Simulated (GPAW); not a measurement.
Entries from a set of simulations; values are calculated unless marked as measured.

```
! title: Al2SSe monolayer: simulated STM images
! method: GPAW, PAW setups; slab in vacuum (and 1 further level or step)
! program: GPAW 26.7.0
! settings of one run: mode pw, cutoff 400 eV, PBE, k mesh (9, 9), fermi-dirac smearing, smearing width 0.05 eV, nbands 200, dipole on, probe 4.8 Å, height 3 Å, vac 7 Å, STM (-0.5, 0.5) V
! cost: 2 runs, 6.5 min in all on 1 thread of Intel Xeon at 2.60GHz (Ice Lake), shared host (the runs of this entry)
! notes: The levels nearest the Fermi level on the mesh lie 2.08 eV apart, so the slab is gapped there: the smearing puts the Fermi level inside the gap, and from either face the ionisation energy is the work function plus 1.1 eV. Both are Kohn-Sham levels on the mesh, and semilocal gaps are too small, so the affinity tends to come out too large and the ionisation energy too small. The layer’s cell and atoms come from the relaxation; spin-orbit coupling and temperature are left out.
! work function, upper and lower face (Fermi level placed in the gap by the smearing): 4.979 and 4.903 eV
! ionisation energy from the upper face (highest filled level on the mesh): 6.05 eV
! electron affinity from the upper face (lowest empty Kohn-Sham level on the mesh): 3.97 eV
! dipole along the normal: -0.00489 e Å
CELL_PARAMETERS angstrom
3.68095 0.00000 0.00000
-1.84047 3.18779 0.00000
0.00000 0.00000 18.82810
ATOMIC_POSITIONS crystal
Se 0.33333 0.66667 0.37178
Al 0.00000 0.00000 0.43611
Al 0.00000 0.00000 0.57384
S 0.33333 0.66667 0.62822
```

[Logs are printed without paths, hosts, clocks, repeated set-up lines and the standing remarks that a program may print on its own settings, such as how far it seeks lower states.]

[Hosts, paths, dates, database ids (printed as entryN), source tags and the programs' standing remarks are cut or masked in the printed files.]
